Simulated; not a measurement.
# Glassy ZnIn2Ga2O7 (180 atoms): cost and accuracy of settings, part 3 of 3

Aim: see how far forces, energy, pressure and gap of glassy ZnIn2Ga2O7 (180 atoms) move when the settings change, and what each change costs. A setting counts as converged where the r.m.s. difference of forces stays under 1 % of the r.m.s. force.

Kohn-Sham DFT, PBE, PAW (set soft_2), plane waves.

The cell: 30 Ga, 30 In, 105 O and 15 Zn. The quench rate of 20 K/ps is many orders above laboratory rates. The starting topology of bonds comes from the classical model. Only the Γ point is sampled, in a cell whose shortest periodic width is 13 Å.

So far, spacing of highest filled and lowest empty level: step 10 (what the reference run shows) 0.553.

### 11. Structure statistics

These statistics describe the geometry on which the runs were made.

Density 5.82 g/cm³, 13.00 Å³ an atom.

g(r), total and by pair (bins of 0.2 Å):

| r (Å) | total | O-O | O-Ga | O-In | O-Zn | Ga-Ga | Ga-In |
| --- | --- | --- | --- | --- | --- | --- | --- |
| 1.70 | 0.02 | 0.00 | 0.09 | 0.00 | 0.00 | 0.00 | 0.00 |
| 1.90 | 1.15 | 0.00 | 4.08 | 0.23 | 3.23 | 0.00 | 0.00 |
| 2.10 | 3.04 | 0.00 | 5.60 | 7.87 | 4.36 | 0.00 | 0.00 |
| 2.30 | 0.73 | 0.00 | 1.46 | 1.85 | 0.92 | 0.00 | 0.00 |
| 2.50 | 0.15 | 0.08 | 0.34 | 0.19 | 0.27 | 0.00 | 0.00 |
| 2.70 | 0.73 | 1.73 | 0.20 | 0.16 | 0.40 | 0.28 | 0.00 |
| 2.90 | 1.09 | 2.60 | 0.11 | 0.11 | 0.07 | 0.73 | 0.86 |
| 3.10 | 1.35 | 2.77 | 0.15 | 0.22 | 0.43 | 3.84 | 1.83 |
| 3.30 | 1.25 | 1.63 | 0.43 | 0.24 | 0.87 | 4.05 | 2.18 |
| 3.50 | 1.05 | 0.86 | 0.53 | 0.50 | 1.06 | 2.20 | 2.96 |
| 3.70 | 0.98 | 0.67 | 1.12 | 0.90 | 0.77 | 1.52 | 0.91 |
| 3.90 | 1.00 | 0.64 | 1.01 | 1.20 | 1.00 | 0.95 | 1.59 |
| 4.10 | 1.00 | 0.76 | 1.46 | 1.17 | 1.45 | 0.50 | 0.61 |
| 4.30 | 0.91 | 0.71 | 1.34 | 1.36 | 0.83 | 0.22 | 0.28 |
| 4.50 | 0.94 | 0.53 | 1.50 | 1.30 | 1.43 | 0.21 | 0.36 |
| 4.70 | 0.94 | 0.50 | 1.60 | 1.22 | 1.42 | 0.65 | 0.38 |
| 4.90 | 0.97 | 0.80 | 1.19 | 1.37 | 1.21 | 0.87 | 0.39 |
| 5.10 | 1.01 | 0.98 | 1.20 | 1.16 | 1.09 | 0.63 | 0.75 |
| 5.30 | 1.08 | 1.38 | 0.91 | 0.86 | 0.91 | 0.96 | 0.84 |
| 5.50 | 1.05 | 1.44 | 0.55 | 0.86 | 1.06 | 1.85 | 0.93 |
| 5.70 | 1.02 | 1.40 | 0.68 | 0.74 | 0.37 | 1.52 | 1.18 |
| 5.90 | 1.00 | 1.25 | 0.67 | 0.73 | 0.74 | 1.07 | 1.37 |
| 6.10 | 0.99 | 1.15 | 0.60 | 0.67 | 0.81 | 1.45 | 1.73 |
| 6.30 | 0.94 | 0.95 | 0.84 | 0.71 | 1.13 | 1.25 | 1.20 |
| 6.50 | 0.95 | 0.89 | 0.99 | 0.97 | 0.85 | 1.18 | 1.20 |

Bonds by pair of elements; cutoffs follow the first minimum of g(r), held within bounds set by covalent radii, and pairs that aren't listed don't count as bonded:

| pair A-B | cutoff (Å) | bonds | mean length (Å) | spread (Å) | shortest (Å) | B about A | A about B |
| --- | --- | --- | --- | --- | --- | --- | --- |
| O-Ga | 2.5 | 164 | 2.08 | 0.146 | 1.80 | 1.56 | 5.47 |
| O-In | 2.68 | 157 | 2.14 | 0.111 | 1.96 | 1.50 | 5.23 |
| O-Zn | 2.48 | 61 | 2.07 | 0.107 | 1.92 | 0.581 | 4.07 |
| In-In | 2.9 | 1 | 2.79 | 0 | 2.79 | 0.067 | 0.067 |

How many atoms have how many bonded neighbours:

| element | mean | 3 | 4 | 5 | 6 | 7 |
| --- | --- | --- | --- | --- | --- | --- |
| Ga | 5.47 | 0 | 3 | 11 | 15 | 1 |
| In | 5.3 | 0 | 6 | 11 | 11 | 2 |
| O | 3.64 | 41 | 61 | 3 | 0 | 0 |
| Zn | 4.07 | 0 | 14 | 1 | 0 | 0 |

Bond angles, per cent of each kind in bins of 5°:

| angle (°) | O-Ga-O | O-In-O | Ga-O-In | Ga-O-Ga | O-Zn-O |
| --- | --- | --- | --- | --- | --- |
| 65–70 | 0.5 | 0.3 | 0.0 | 0.0 | 0.0 |
| 70–75 | 2.7 | 3.2 | 0.0 | 0.0 | 0.0 |
| 75–80 | 9.6 | 7.9 | 1.2 | 0.0 | 4.3 |
| 80–85 | 12.6 | 12.0 | 4.2 | 2.8 | 7.4 |
| 85–90 | 13.6 | 13.2 | 5.4 | 4.6 | 14.9 |
| 90–95 | 11.8 | 10.6 | 15.7 | 15.6 | 8.5 |
| 95–100 | 11.2 | 9.7 | 9.6 | 19.3 | 7.4 |
| 100–105 | 6.7 | 11.4 | 9.0 | 17.4 | 5.3 |
| 105–110 | 3.5 | 4.4 | 9.6 | 5.5 | 8.5 |
| 110–115 | 2.7 | 3.5 | 8.4 | 5.5 | 8.5 |
| 115–120 | 2.4 | 2.6 | 9.6 | 3.7 | 10.6 |
| 120–125 | 1.3 | 1.8 | 6.0 | 4.6 | 4.3 |
| 125–130 | 2.1 | 0.6 | 6.0 | 6.4 | 7.4 |
| 130–135 | 1.1 | 0.9 | 3.0 | 4.6 | 3.2 |
| 135–140 | 1.3 | 0.6 | 5.4 | 3.7 | 1.1 |
| 140–145 | 0.5 | 0.9 | 1.8 | 0.9 | 2.1 |
| 145–150 | 1.9 | 1.8 | 1.2 | 1.8 | 1.1 |
| 150–155 | 1.6 | 1.2 | 1.8 | 0.9 | 1.1 |
| 155–160 | 1.3 | 3.5 | 1.2 | 0.0 | 0.0 |
| 160–165 | 2.9 | 2.4 | 0.6 | 1.8 | 2.1 |
| 165–170 | 4.3 | 2.9 | 0.0 | 0.0 | 1.1 |
| 170–175 | 2.7 | 2.9 | 0.0 | 0.9 | 1.1 |
| 175–180 | 1.6 | 1.8 | 0.0 | 0.0 | 0.0 |

Bond angles (no mean is given where the spread exceeds 20°):

| angle | count | mean (°) | spread (°) |
| --- | --- | --- | --- |
| O-Ga-O | 374 | - | - |
| O-In-O | 341 | - | - |
| Ga-O-In | 166 | 110 | 18.5 |
| Ga-O-Ga | 109 | 109 | 18.5 |
| O-Zn-O | 94 | - | - |

Oxygen atoms by the number of network formers (Si, P, Ge, B, Al, As, Ga) bound to them:

| network formers bound to O | O atoms | per cent |
| --- | --- | --- |
| 0 | 17 | 16.2 |
| 1 | 39 | 37.1 |
| 2 | 27 | 25.7 |
| 3 | 18 | 17.1 |
| 4 | 3 | 2.9 |
| 5 | 1 | 1 |

Network units: each former by its oxygen neighbours and how many of them bridge to another former:

| former | O neighbours | bridging O | atoms |
| --- | --- | --- | --- |
| Ga | 4 | 1 | 1 |
| Ga | 4 | 2 | 1 |
| Ga | 4 | 4 | 1 |
| Ga | 5 | 2 | 2 |
| Ga | 5 | 3 | 3 |
| Ga | 5 | 4 | 3 |
| Ga | 5 | 5 | 3 |
| Ga | 6 | 3 | 1 |
| Ga | 6 | 4 | 5 |
| Ga | 6 | 5 | 6 |
| Ga | 6 | 6 | 3 |
| Ga | 7 | 7 | 1 |

Bond length by coordination (bonds to H left out):

| element | coordination | atoms | mean bond length (Å) |
| --- | --- | --- | --- |
| Ga | 4 | 3 | 1.92 |
| Ga | 5 | 11 | 2.04 |
| Ga | 6 | 15 | 2.11 |
| Ga | 7 | 1 | 2.23 |
| In | 4 | 6 | 2.06 |
| In | 5 | 11 | 2.14 |
| In | 6 | 11 | 2.18 |
| In | 7 | 2 | 2.27 |
| O | 3 | 41 | 2.06 |
| O | 4 | 61 | 2.12 |
| O | 5 | 3 | 2.20 |
| Zn | 4 | 14 | 2.06 |
| Zn | 5 | 1 | 2.13 |

For some of the pairs, g(r) has its first main peak near 3.0 Å (O-O), 2.0 Å (O-Ga), 2.1 Å (O-In), 2.0 Å (O-Zn), 3.2 Å (Ga-Ga) and 3.4 Å (Ga-In). Counting bonds as in the table, 50 % of Ga atoms have 6, 37 % of In atoms have 5 and as many 6, 58 % of O atoms have 4 and 93 % of Zn atoms have 4 bonded neighbours. Counting bonds to Ga alone, not to In and Zn, 26 % of the oxygens join two of these atoms and 37 % one; 17 % join three; 3 % join four; 1 % join five; 16 % join none. The commonest Ga unit has 6 oxygens, 5 of them shared with other formers (6 of 30 atoms).

A closer look about O159, which has 5 bonded neighbours where the commonest count for O is 4: 10 atoms, nearest first, numbered in the order of the input, with positions taken from that point.

| atom | x | y | z | distance (Å) | bonds | Löwdin charge (e) | Fx | Fy | Fz (eV/Å) |
| --- | --- | --- | --- | --- | --- | --- | --- | --- | --- |
| O159 | 0.00 | 0.00 | 0.00 | 0.00 | 5 | -0.81 | -0.21 | 0.11 | 0.11 |
| Ga14 | -1.14 | -1.15 | 1.14 | 1.98 | 6 | 0.92 | -0.16 | 0.11 | -0.67 |
| Ga18 | 1.32 | -1.34 | -0.87 | 2.07 | 6 | 0.97 | -0.87 | 0.87 | 0.72 |
| Zn170 | -1.86 | 0.42 | -1.18 | 2.24 | 4 | 1.50 | -0.19 | -0.41 | 0.28 |
| Zn167 | 0.30 | 1.96 | 1.24 | 2.34 | 4 | 1.48 | -0.18 | -0.13 | 0.24 |
| In50 | 0.65 | 1.87 | -1.48 | 2.47 | 6 | 1.12 | 0.71 | 0.00 | -0.67 |
| O133 | 0.04 | -2.69 | 0.28 | 2.71 | 5 | -0.64 | 0.18 | -0.40 | 0.25 |
| O95 | -2.31 | -1.42 | -0.56 | 2.77 | 4 | -0.76 | -0.32 | -0.79 | 0.71 |
| O163 | 1.93 | 0.17 | -2.02 | 2.80 | 4 | -0.69 | -0.27 | -0.43 | 0.11 |
| O72 | -0.82 | 2.69 | -0.37 | 2.83 | 3 | -0.89 | 0.24 | -0.14 | 1.14 |

The column of bonds counts only the pairs O-Ga within 2.50 Å, O-In within 2.68 Å, O-Zn within 2.48 Å, In-In within 2.90 Å; other neighbours, such as metal atoms beside each other in a compound, aren't counted, and periodic images can show an atom twice.

### 12. Summary of results

```
free energy per atom                             : -2171.0646 eV/atom
pressure                                         : -0.4413 GPa
r.m.s. force component                           : 0.7392 eV/Å
gap (highest filled to lowest empty level) : 0.5527 eV
wall time of the 7 DFT runs                      : 8.2 min
```

What this shows: Tightening the reference moves its forces by 0.15 % with a cutoff of 500 eV and 7.0e-4 % with the preset high at the same cutoff, within the tolerance. No finished run tests a denser k-mesh on its own, so convergence there is open. Of the other numerical variants, support functions low (0.18 %) stays within 1 % of the reference; cutoff 350 eV (1.6 %) lies over 1 %. Among the changes of functional, dispersion, potentials or spin set against this reference, functional BLYP moves the forces most, by 52 meV/Å r.m.s. (7.1 %). At 180 atoms the run with support functions low takes roughly 2.9 times the time of plane waves (whose run also made extra analyses, so the like-for-like ratio is larger), in 14 SCF cycles against 11. Differences between support functions and plane waves include what basis error the plane-wave run still has.

The highest filled and lowest empty levels differ by 0.553 eV (at Γ alone); a semilocal functional tends to put such gaps too low. In a disordered cell it changes from sample to sample, and tail or defect levels can set it. Counting bonds as in the table, 50 % of Ga atoms have 6, 37 % of In atoms have 5 and as many 6, 58 % of O atoms have 4 and 93 % of Zn atoms have 4 bonded neighbours.

What to keep in mind: The force components of 0.74 eV/Å r.m.s. hold both thermal displacement and the mismatch between the potential that made the cell and DFT. The pressure of a single frame lacks the kinetic term.

Calculation beside experiment:

| quantity | measured | this cell | difference | method of the measurement |
| --- | --- | --- | --- | --- |
| optical gap | 3.63 eV | 0.553 eV | -3.08 eV | UV-vis absorption, Tauc plot |

The network comes from the model that made the cell; DFT did not move the atoms, so distances and counts test that model. An optical gap and a spacing of Kohn–Sham levels are different quantities.

Measured cost of this study's runs, whether or not they are used above (SCF and DOS, ZnIn2Ga2O7, 180 atoms, k-mesh 1×1×1), all on 8 threads of Intel Xeon Platinum 8488C (Sapphire Rapids), shared host:

| level | cutoff | runs | wall time |
| --- | --- | --- | --- |
| PBE | 420 eV | 2 | 48 to 58 s each |
| PBE, low-accuracy support functions | 420 eV | 1 | 2.8 min |
| PBE | 500 eV | 1 | 80 s |
| PBE+D3(BJ) | 420 eV | 1 | 51 s |
| BLYP | 420 eV | 1 | 46 s |
| PBE | 350 eV | 1 | 35 s |

[Logs are printed without paths, hosts, clocks, repeated set-up lines and the standing remarks that a program may print on its own settings, such as how far it seeks lower states.]

[Hosts, paths, dates, database ids (printed as entryN), source tags and the programs' standing remarks are cut or masked in the printed files.]
